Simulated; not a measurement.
# GeN (built on the sites of a database entry of SnAs): cost and accuracy of phonon frequencies

Which level is worth its cost for the vibrations of GeN (built on the sites of a database entry of SnAs)?

Main program and level: unnamed code; DFT PBEsol, scalar-relativistic, plane waves, PAW, in the first sound run; inputs show where later runs differ.

The structure was built from a prototype and need not be the compound's stable phase.

## Step 1: Starting point

The structure is cubic, space group Fm-3m (No. 225). Conventional cell: a = 4.664 Å, b = 4.664 Å, c = 4.664 Å, α = 90.00°, β = 90.00°, γ = 90.00°. Nearest to Ge lie 6 N at 2.33 Å. N has 6 Ge at 2.33 Å nearest. Farther neighbours and most contacts between anions are not listed.

## Step 2: Coarse relaxation

A rough relaxation comes first, because large forces or stress need no tight tolerances yet.

File input.yaml:

```yaml
crystal:
  lattice:
    - [0.0, 2.33198, 2.33198]
    - [2.33198, 0.0, 2.33198]
    - [2.33198, 2.33198, 0.0]
  atoms:
    - { symbol: Ge, position: [0.0, 0.0, 0.0] }
    - { symbol: "N", position: [0.5, 0.5, 0.5] }
kpoints:
  mp_grid: { grid: [8, 8, 8] }
hamiltonian:
  xc: pbesol
scf:
  occupations: { method: gaussian, width: 0.1 }
output:
  forces: true
  stress: true
  eigenvalues: true
relax:
  adjacent_minimum: "off"
  f_tol: 0.05
  max_steps: 80
  cell: { stress_tol: 0.5 }
```

Command:

```console
> dft run input.yaml --threads 8 --pin off --max-ram 14336MiB --backend cpu --events-out ev --progress --plain --runs-dir out
```

Numbers of over 12 decimals in the logs are rounded to 6 here.

What it wrote:

```text
The last accepted step is kept in <dir> (removed where the run ends without a failure and the disk answers)
Engine: dft, aarch64-unknown-linux-gnu
Pseudopotentials: kind: paw
Pseudopotential: Ge, paw, valence charge 14, recommended cutoff 420 eV (normal), Ge.paw
Pseudopotential: N, paw, valence charge 5, recommended cutoff 420 eV (normal), N.paw
Functional definition: PBEsol
  exchange = pbesol_x
[...]
--- Relaxed structure (2 steps of the walk, 2 accepted, 1 SCFs on fresh bases) ---
  F+E_penalty+E_count = -4630.95568959 eV   max|allowed force component| = 1.597e-29 eV/Å   (the final SCF, on the basis selected at the relaxed cell)
  cell:  # Å, volume = 21.8184 Å³
    - [0, 2.217845, 2.217845]
    - [2.217845, 0, 2.217845]
    - [2.217845, 2.217845, 0]
  atoms:
    - { symbol: Ge, position: [0, 0, 0] }
    - { symbol: N, position: [0.500000, 0.500000, 0.500000] }
[key lines of the parts left out:]
SCF converged after 6 iterations
Free energy (F): -4630.955690 eV
Fermi energy:    14.027149 eV
P = ⅓ Tr σ = -0.1125 GPa (-1.125 kbar)
```

Wall time 0.68 s (8 threads of Arm Neoverse V2, shared host); peak memory 0.3 GiB.

This run has no spin polarisation although its electron count is odd.

The steps of the relaxation:

```tsv
step	energy less that of the first step (eV)	largest force component (eV/Å)	pressure (GPa)	volume (Å³)
1	0.0000	0.0000	-19.17	25.36
2	-0.2493	0.0000	0.17	21.82
3*	-0.2443	0.0000	-0.11	21.82
```

Relaxation steps marked * repeat the geometry before them on a plane-wave basis chosen anew for their cell, so energy and pressure can jump there.

Forces are held to the 48 operations that the run works with; a distortion that breaks them can't arise in this run.

```tsv
conventional cell, symmetrised	before	after	change
a (Å)	4.664	4.436	-4.9 %
b (Å)	4.664	4.436	-4.9 %
c (Å)	4.664	4.436	-4.9 %
volume (Å³/atom)	12.68	10.91	-14.0 %
```

Final coordinates:

```cif
data_structure
_symmetry_space_group_name_H-M 'P 1'
_symmetry_Int_Tables_number 1
_cell_length_a 3.1365
_cell_length_b 3.1365
_cell_length_c 3.1365
_cell_angle_alpha 60.000
_cell_angle_beta 60.000
_cell_angle_gamma 60.000
_cell_volume 21.82
loop_
_atom_site_label
_atom_site_type_symbol
_atom_site_fract_x
_atom_site_fract_y
_atom_site_fract_z
_atom_site_occupancy
Ge1 Ge 0.00000 0.00000 0.00000 1
N2 N 0.50000 0.50000 0.50000 1
```

This step gave:

```yaml
pressure: -0.1125 GPa
volume_per_atom: 10.91 Å³
gap_on_the_k_mesh: 0 eV
```

In this step the volume went from 12.68 to 10.91 Å³/atom.

## Step 3: Relaxation

Harmonic phonons are second derivatives at a point where the forces vanish, and they are wanted at zero stress, so atoms and cell are relaxed first.

input.yaml, the sections that differ from step 2:

```yaml
crystal:
  lattice:
    - [0.0, 2.217844734, 2.217844734]
    - [2.217844734, 0.0, 2.217844734]
    - [2.217844734, 2.217844734, 0.0]
  atoms:
    - { symbol: Ge, position: [0.0, 0.0, 0.0] }
    - { symbol: "N", position: [0.5, 0.5, 0.5] }
kpoints:
  mp_grid: { grid: [16, 16, 16] }
relax:
  adjacent_minimum: "off"
  f_tol: 0.005
  max_steps: 80
  cell: { stress_tol: 0.05 }
# hamiltonian, scf, output: as in step 2
```

What it wrote:

```text
[...]
Crystal: 2 atoms, lattice volume = 21.818 Å³
Basis set: ecut = 420 eV, 411 PW (Γ), exchange–correlation on 48×48×48 points (8 copies of the dense FFT grid, shifted against one another)
Bands: 14, of which v1, the nominal top of the filled ones, is band 10 counted from 1 (9 counted from 0)
Symmetry: 48 space group operations
[...]
k-points: 145 of 4096
[...]
k-point 144: bands = [... 6 lower, 5.3275, 6.2135, 6.2135, 14.0402, 18.0991, 20.2321, 20.2321, 26.6897]
--- Relaxed structure (3 steps of the walk, 3 accepted, 1 SCFs on fresh bases) ---
[...]
cell:  # Å, volume = 21.7728 Å³
    - [0, 2.216297, 2.216297]
    - [2.216297, 0, 2.216297]
    - [2.216297, 2.216297, 0]
  atoms:
    - { symbol: Ge, position: [0, 0, 0] }
    - { symbol: N, position: [0.500000, 0.500000, 0.500000] }
[key lines of the parts left out:]
SCF converged after 7 iterations
Free energy (F): -4630.962031 eV
Fermi energy:    13.889292 eV
P = ⅓ Tr σ = -0.0080 GPa (-0.080 kbar)
```

It took 1.7 s on 8 threads; peak memory 0.37 GiB; 9.9 s of CPU time.

Little changed from the start: no atom moved by 0.005 Å and no cell edge by 0.1 %.

Numbers from this step:

```yaml
pressure: -0.007958 GPa
volume_per_atom: 10.89 Å³
```

In this step the volume went from 10.91 to 10.89 Å³/atom.

## Step 4: Relaxing to small forces for the phonons

Phonons need a cell at rest on their own settings, so the relaxation is repeated with tight tolerances on forces and stress on the k mesh and occupations of the first response run.

input.yaml, the sections that differ from step 3:

```yaml
crystal:
  lattice:
    - [0.0, 2.216297391, 2.216297391]
    - [2.216297391, 0.0, 2.216297391]
    - [2.216297391, 2.216297391, 0.0]
  atoms:
    - { symbol: Ge, position: [0.0, 0.0, 0.0] }
    - { symbol: "N", position: [0.5, 0.5, 0.5] }
scf:
  occupations: { method: methfessel_paxton, width: 0.2 }
relax:
  adjacent_minimum: "off"
  f_tol: 0.001
  max_steps: 60
  cell: { stress_tol: 0.01 }
# kpoints, hamiltonian, output: as in step 3
```

What it wrote:

```text
[...]
Crystal: 2 atoms, lattice volume = 21.773 Å³
Basis set: ecut = 420 eV, 411 PW (Γ), exchange–correlation on 48×48×48 points (8 copies of the dense FFT grid, shifted against one another)
Bands: 14, of which v1, the nominal top of the filled ones, is band 10 counted from 1 (9 counted from 0)
Symmetry: 48 space group operations
[...]
k-points: 145 of 4096
[...]
k-point 144: bands = [... 6 lower, 5.3299, 6.2150, 6.2150, 14.0434, 18.1031, 20.2355, 20.2355, 26.6940]
--- Relaxed structure (2 steps of the walk, 2 accepted, 1 SCFs on fresh bases) ---
[...]
cell:  # Å, volume = 21.7691 Å³
    - [0, 2.216172, 2.216172]
    - [2.216172, 0.0, 2.216172]
    - [2.216172, 2.216172, 0.0]
  atoms:
    - { symbol: Ge, position: [0, 0, 0] }
    - { symbol: N, position: [0.5, 0.5, 0.5] }
[key lines of the parts left out:]
SCF converged after 5 iterations
Free energy (F): -4630.960586 eV
Fermi energy:    13.896305 eV
P = ⅓ Tr σ = -0.0081 GPa (-0.081 kbar)
```

Run time: 1.3 s. Hardware: 8 threads; peak memory 0.36 GiB.

Little changed from the start: no atom moved by 0.005 Å and no cell edge by 0.1 %.

This step gave:

* pressure: -0.008056 GPa
* volume per atom: 10.88 Å³

The forces vanish by symmetry and the pressure is -0.008 GPa, within the tolerances set. The cell now holds 10.88 Å³/atom.

## Step 5: Phonons at this level, cutoff 420 eV, level PBEsol, PAW

Phonons at the base level, against which the other rungs are read.

File input.yaml:

```yaml
crystal:
  lattice:
    - [0.0, 2.2161724164, 2.2161724164]
    - [2.2161724164, 0.0, 2.2161724164]
    - [2.2161724164, 2.2161724164, 0.0]
  atoms:
    - { symbol: Ge, position: [0.0, 0.0, 0.0] }
    - { symbol: "N", position: [0.5, 0.5, 0.5] }
kpoints:
  mp_grid: { grid: [16, 16, 16] }
hamiltonian:
  xc: pbesol
scf:
  occupations: { method: methfessel_paxton, width: 0.2 }
output:
  eigenvalues: true
phonons:
  method: dfpt
  qmesh: [2, 2, 2]
  temperatures: { t_max: 1000, t_step: 50 }
  qpath:
    path:
      - [[0.0, 0.0, 0.0], [0.5, 0.0, 0.5], [0.625, 0.25, 0.625]]
      - [[0.375, 0.375, 0.75], [0.0, 0.0, 0.0], [0.5, 0.5, 0.5], [0.5, 0.25, 0.75], [0.5, 0.0, 0.5]]
    npoints: 10
```

What it wrote:

```text
[...]
Crystal: 2 atoms, lattice volume = 21.769 Å³
Basis set: ecut = 420 eV, 411 PW (Γ), exchange–correlation on 48×48×48 points (8 copies of the dense FFT grid, shifted against one another)
Bands: 14, of which v1, the nominal top of the filled ones, is band 10 counted from 1 (9 counted from 0)
Symmetry: 48 space group operations
k-points: 145 of 4096
[...]
SCF iter   1: F=—  HF=-4630.978320 eV  |F-HF|=—  |Δ(HF+E_count)|=         —  Δρ=1.72e-2  dr2=6.71e-2  ethr=1.77e-3  ⟨swp⟩=5.0  Hψ=9436  notcnv=0
[...]
SCF iter   8: F=-4630.960586 eV  HF=-4630.960586 eV  |F-HF|=9.09e-13  |Δ(HF+E_count)|=  5.82e-11  S|Δr|=    0.00e0  Δρ=3.55e-8  dr2=8.47e-14  ethr=1.00e-12  ⟨swp⟩=5.3  Hψ=7448  notcnv=0
SCF 1 converged in 8 iterations: F = -4630.960586 eV  dr2 = 8.47e-14
[...]
phonons: the bands overlap, so this run is a metal and interpolates without the dipole-dipole term. If the crystal is really an insulator or semiconductor, its LO-TO splitting is missing
NSCF: frozen V_eff on 145 k-points
[...]
DFPT response loops at q = (0, 0, 0) (fractional): preconditioner auto → Kerker (q_TF=auto, 2.667 Å⁻¹) (partly filled bands, converged f_vac=0.000); β = 1.00, the filter's whole step (`scf.mixing.beta` (0.50) is not read by the response loops under this deck's `scf.mixing.preconditioner`; to damp them name `kerker` or `kerker_dos`, under which they read `scf.mixing.beta`, and type it under 1.00, their step now; both keys bind the ground state too); Broyden in place of MSR1
[...]
SCF converged after 8 iterations
[...]
Free energy (F): -4630.960586 eV
[...]
Internal energy: -4630.961189 eV  (E = F + TS)
E sigma→0 (E₀):  -4630.960736 eV
Entropy (-TS):   0.000604 eV (0.302 meV/atom)
Fermi energy:    13.896305 eV
[...]
--- Band table (eV; the first three rows and the last of 145) ---
  k-point 0: bands = [... 6 lower, 10.5964, 10.8655, 10.8655, 10.8655, 22.6988, 22.6988, 22.6988, 24.1443]
  k-point 1: bands = [... 6 lower, 9.5794, 10.8637, 10.8637, 11.7856, 21.9490, 22.2796, 22.2796, 24.1449]
  k-point 2: bands = [... 6 lower, 8.3677, 10.8606, 10.8606, 12.7034, 20.6733, 21.4133, 21.4133, 24.0557]
  k-point 144: bands = [... 6 lower, 5.3299, 6.2150, 6.2150, 14.0434, 18.1031, 20.2355, 20.2355, 26.6940]
--- Phonons (Γ-DFPT): 2 representative perturbations + reference (Σ response iterations 7) ---
  ASR residual: 1.477e-5 → 0.000e0 eV/Å²; symmetrization residual: 6.181e-6 eV/Å²
  ASR residual per site (eV/Å²): 5.35e-6 1.48e-5
  Γ frequencies (cm⁻¹): -190.86 -190.86 -190.86 0.00 0.00 0.00
--- Phonons (arbitrary-q DFPT): 3 irreducible q on the 2×2×2 mesh ---
  q = [0.0000, 0.0000, 0.0000] (star 1, of the zone-centre solve; hermiticity 7.86e-6, symmetrization 4.70e-12): -190.86 -190.86 -190.86 -0.00 0.00 0.00
  q = [0.0000, 0.0000, -0.5000] (star 4, 2 solved perturbations on 1098 of 4096 k-point pairs; hermiticity 5.84e-14, symmetrization 2.86e-13): -326.74 116.55 116.55 314.25 314.25 320.10
  q = [0.0000, -0.5000, -0.5000] (star 3, 4 solved perturbations in 1940 linear systems a pass and spin channel, the states on 621 of 4096 k-point pairs; hermiticity 2.18e-7, symmetrization 6.63e-13): -133.63 -133.63 139.52 202.61 202.61 341.61
  sum rule: each row above includes the acoustic sum rule's correction from the zone centre's row sums; it moved no ω² by more than (0.54 cm⁻¹)²
  mesh force constants: q→R imaginary residual 3.23e-17; ASR residual 1.477e-5 → 0.000e0 eV/Å²; symmetrization residual 2.665e-15 eV/Å²
  interpolated dispersion: 62 rows × 6 modes
  density of states and harmonic sums: on the 24×24×24 q-mesh, interpolated from the force constants of a 2×2×2 supercell (no non-analytic term)
  largest difference from the sums on the solved wave vectors: F 1.29e-1 eV, S 1.76e-4 and C_V 5.56e-5 eV/K
  zero-point energy: 0.056034 eV/cell   skipped modes (ω ≤ 0): 635, of them read as no rigid motion or as one in doubt: 632 (1.454e0 modes/cell left out, lowest -326.74 cm⁻¹)   left out of the sums: 2.42e-1 of the cell's modes: C_V's classical limit lies that fraction below 3 k_B per atom; for a crystal, a wire or a layer, F and S can be off by more, and a phonons.interpolated_qmesh denser along its periods is the remedy for the sampling
```

It took 19 s on 8 threads; peak memory 1.2 GiB.

Numbers from this step:

* sum-rule residual before enforcement: 1.48e-5 eV/Å²
* lowest frequency on the path: -326.7 cm⁻¹
* point group: m-3m
* highest frequency on the path or at a solved wavevector: 341.6 cm⁻¹
* highest optical mode at the zone centre (no LO-TO term): -190.9 cm⁻¹
* lowest optical zone-centre mode: -190.9 cm⁻¹
* lowest mode on the q mesh (acoustic modes at Γ apart): -326.7 cm⁻¹

Patterns of degenerate modes are one choice out of their space. The modes at Γ (shares of kinetic energy by element, %) (negative means imaginary):

```tsv
mode	frequency (cm⁻¹)	symmetry	Ge %	N %
1	-190.9	T1u	16	84
2	-190.9	T1u	16	84
3	-190.9	T1u	16	84
4	0.0	acoustic	84	16
5	0.0	acoustic	84	16
6	0.0	acoustic	84	16
```

Displacements in mode 3 (-190.9 cm⁻¹), the largest set to 1:
```
Ge1  0.01  0.03 -0.19
N2  -0.07 -0.17  1.00
```

Interpolated from a 2×2×2 q mesh, rough between the solved points. Phonon branches along the path, in cm⁻¹:

```tsv
point	branch 1	branch 2	branch 3	branch 4	branch 5	branch 6
Γ	-191	-191	-191	0	0	0
halfway	-143	-143	133	162	162	211
X	-134	-134	140	203	203	342
halfway	-125	-103	140	202	217	334
U	-134	13	136	217	260	313
jump to K	-134	13	136	217	260	313
halfway	-210	-105	16	194	226	270
Γ	-191	-191	-191	0	0	0
halfway	-264	28	28	193	193	222
L	-327	116	116	314	314	320
halfway	-238	90	154	241	299	312
W	101	101	124	142	286	286
halfway	-89	-78	137	188	232	327
X	-134	-134	140	203	203	342
```

The phonon branches as a text plot (rows in cm⁻¹):

```
    328 |         ********                      ******       ****
    300 |        *        ******               ** ***********
    272 |       *         * *   *             *     **     *
    244 |               ** *****             *        *     **
    216 |      *     ******    ***          *          *      ***
    188 |       ***** **        **         **           *    ****
    161 |    ***                 ***                  **** **
    133 |    ***************      **      **      ****   ** *****
    105 |   ***             *       *     *   ********   ***
     77 |  *                ***     *    *   *        ***  *
     49 | *                * ***     *  **               *  *
     21 |                 *     *    *  *   *
     -6 |*                            **
    -34 |                *       *                          **
    -62 |   *           *      *           *                 *
    -90 |              *          **                          *
   -118 |        ***  ****      *   *     *                   ***
   -146 |  * ****   **    **     *                      *       *
   -174 | ***               *     ****  **
   -201 |**                  *************             *
   -229 |                                 **          *
   -257 |                                   *        *
   -285 |                                    *      *
   -313 |                                     ******
         Γ           X  U|K            Γ         L        W     X
```

Acoustic zeros apart, the lowest mode solved is imaginary, 326.7i cm⁻¹, so the energy falls along it.

## Step 6: Relaxation at the next level, cutoff 420 eV, level LDA, PAW

LDA is the simplest rung. It overbinds, so a smaller cell is to be expected. The cell is relaxed at this level first, starting from the base cell; the level goes from PBEsol, PAW to LDA, PAW.

This step: DFT LDA, scalar-relativistic, plane waves, PAW.

input.yaml, the sections that differ from step 5:

```yaml
hamiltonian:
  xc: lda
output:
  forces: true
  stress: true
  eigenvalues: true
relax:
  adjacent_minimum: "off"
  f_tol: 0.001
  max_steps: 60
  cell: { stress_tol: 0.01 }
# crystal, kpoints, scf: as in step 5
# phonons: removed
```

What it wrote:

```text
[...]
Crystal: 2 atoms, lattice volume = 21.769 Å³
Basis set: ecut = 420 eV, 411 PW (Γ)
Bands: 14, of which v1, the nominal top of the filled ones, is band 10 counted from 1 (9 counted from 0)
Symmetry: 48 space group operations
[...]
k-points: 145 of 4096
[...]
k-point 144: bands = [... 6 lower, 5.4195, 6.2885, 6.2885, 14.2909, 18.4405, 20.5548, 20.5548, 27.1029]
--- Relaxed structure (5 steps of the walk, 5 accepted, 2 SCFs on fresh bases) ---
[...]
cell:  # Å, volume = 21.2442 Å³
    - [0, 2.198215, 2.198215]
    - [2.198215, 0, 2.198215]
    - [2.198215, 2.198215, 0]
  atoms:
    - { symbol: Ge, position: [0, 0, 0] }
    - { symbol: N, position: [0.5, 0.5, 0.5] }
[key lines of the parts left out:]
SCF converged after 4 iterations
Free energy (F): -4588.573725 eV
Fermi energy:    14.168926 eV
P = ⅓ Tr σ = -0.0028 GPa (-0.028 kbar)
```

It took 2.6 s on 8 threads; peak memory 0.36 GiB.

Relaxation path:

```tsv
step	energy less that of the first step (eV)	largest force component (eV/Å)	pressure (GPa)	volume (Å³)
1	0.0000	0.0000	-4.37	21.77
2	-0.0085	0.0000	-0.83	21.35
3	-0.0091	0.0000	0.03	21.25
4	-0.0091	0.0000	0.00	21.26
5*	-0.0073	0.0000	-0.11	21.26
6	-0.0073	0.0000	0.00	21.24
7*	-0.0073	0.0000	0.00	21.24
```

Relaxation steps marked * repeat the geometry before them on a plane-wave basis chosen anew for their cell, so energy and pressure can jump there.

The run keeps the 48 symmetry operations that it works with, so distortions that break them were not tested.

```tsv
conventional cell, symmetrised	before	after	change
a (Å)	4.432	4.396	-0.8 %
b (Å)	4.432	4.396	-0.8 %
c (Å)	4.432	4.396	-0.8 %
volume (Å³/atom)	10.88	10.62	-2.4 %
```

The relaxed structure:

```xyz
2
Lattice="0.0000 2.1982 2.1982 2.1982 0.0000 2.1982 2.1982 2.1982 0.0000" Properties=species:S:1:pos:R:3 pbc="T T T"
Ge    0.0000    0.0000    0.0000
N     2.1982    2.1982    2.1982
```

This step gave:

- pressure: -0.002833 GPa
- volume per atom: 10.62 Å³

The volume is 10.62 Å³/atom, -2.4 % against the base level.

The cell shrank by 2.4 % in volume.

## Step 7: Phonons at this level, cutoff 420 eV, level LDA, PAW

Phonons at this level's own cell.

File input.yaml:

```yaml
crystal:
  lattice:
    - [0.0, 2.1982153086, 2.1982153086]
    - [2.1982153086, 0.0, 2.1982153086]
    - [2.1982153086, 2.1982153086, 0.0]
  atoms:
    - { symbol: Ge, position: [0.0, 0.0, 0.0] }
    - { symbol: "N", position: [0.5, 0.5, 0.5] }
kpoints:
  mp_grid: { grid: [16, 16, 16] }
hamiltonian:
  xc: lda
scf:
  occupations: { method: methfessel_paxton, width: 0.2 }
output:
  eigenvalues: true
phonons:
  method: dfpt
  qmesh: [2, 2, 2]
  temperatures: { t_max: 1000, t_step: 50 }
  qpath:
    path:
      - [[0.0, 0.0, 0.0], [0.5, 0.0, 0.5], [0.625, 0.25, 0.625]]
      - [[0.375, 0.375, 0.75], [0.0, 0.0, 0.0], [0.5, 0.5, 0.5], [0.5, 0.25, 0.75], [0.5, 0.0, 0.5]]
    npoints: 10
```

What it wrote:

```text
[...]
Crystal: 2 atoms, lattice volume = 21.244 Å³
Basis set: ecut = 420 eV, 411 PW (Γ), exchange–correlation on 48×48×48 points (8 copies of the dense FFT grid, shifted against one another)
Bands: 14, of which v1, the nominal top of the filled ones, is band 10 counted from 1 (9 counted from 0)
Symmetry: 48 space group operations
k-points: 145 of 4096
[...]
k-point 144: bands = [... 6 lower, 5.4195, 6.2885, 6.2885, 14.2909, 18.4405, 20.5548, 20.5548, 27.1029]
[...]
ASR residual: 2.886e-5 → 0.000e0 eV/Å²; symmetrization residual: 8.064e-6 eV/Å²
  ASR residual per site (eV/Å²): 2.89e-5 2.83e-5
  Γ frequencies (cm⁻¹): -194.73 -194.73 -194.73 0.00 0.00 0.00
--- Phonons (arbitrary-q DFPT): 3 irreducible q on the 2×2×2 mesh ---
[...]
interpolated dispersion: 62 rows × 6 modes
[...]
[key lines of the parts left out:]
SCF converged after 8 iterations
Free energy (F): -4588.573726 eV
Fermi energy:    14.168927 eV
```

The job ended after 18 s (8 threads; peak memory 1.1 GiB).

Patterns of degenerate modes are one choice out of their space. The modes at Γ (shares of kinetic energy by element, %) (negative means imaginary):

```tsv
mode	frequency (cm⁻¹)	symmetry	Ge %	N %
1	-194.7	T1u	16	84
2	-194.7	T1u	16	84
3	-194.7	T1u	16	84
4	0.0	acoustic	84	16
5	0.0	acoustic	84	16
6	0.0	acoustic	84	16
```

The highest optical mode at the zone centre (no LO-TO term) is -194.7 cm⁻¹, -3.9 cm⁻¹ against the base run, at a volume -2.4 % from the base. Acoustic zeros apart, the lowest mode solved is imaginary, 330.9i cm⁻¹, so the energy falls along it.

(Part 1 of 2 ends here.)

[Logs are printed without paths, hosts, clocks, repeated set-up lines and the standing remarks that a program may print on its own settings, such as how far it seeks lower states.]

[Hosts, paths, dates, database ids (printed as entryN), source tags and the programs' standing remarks are cut or masked in the printed files.]
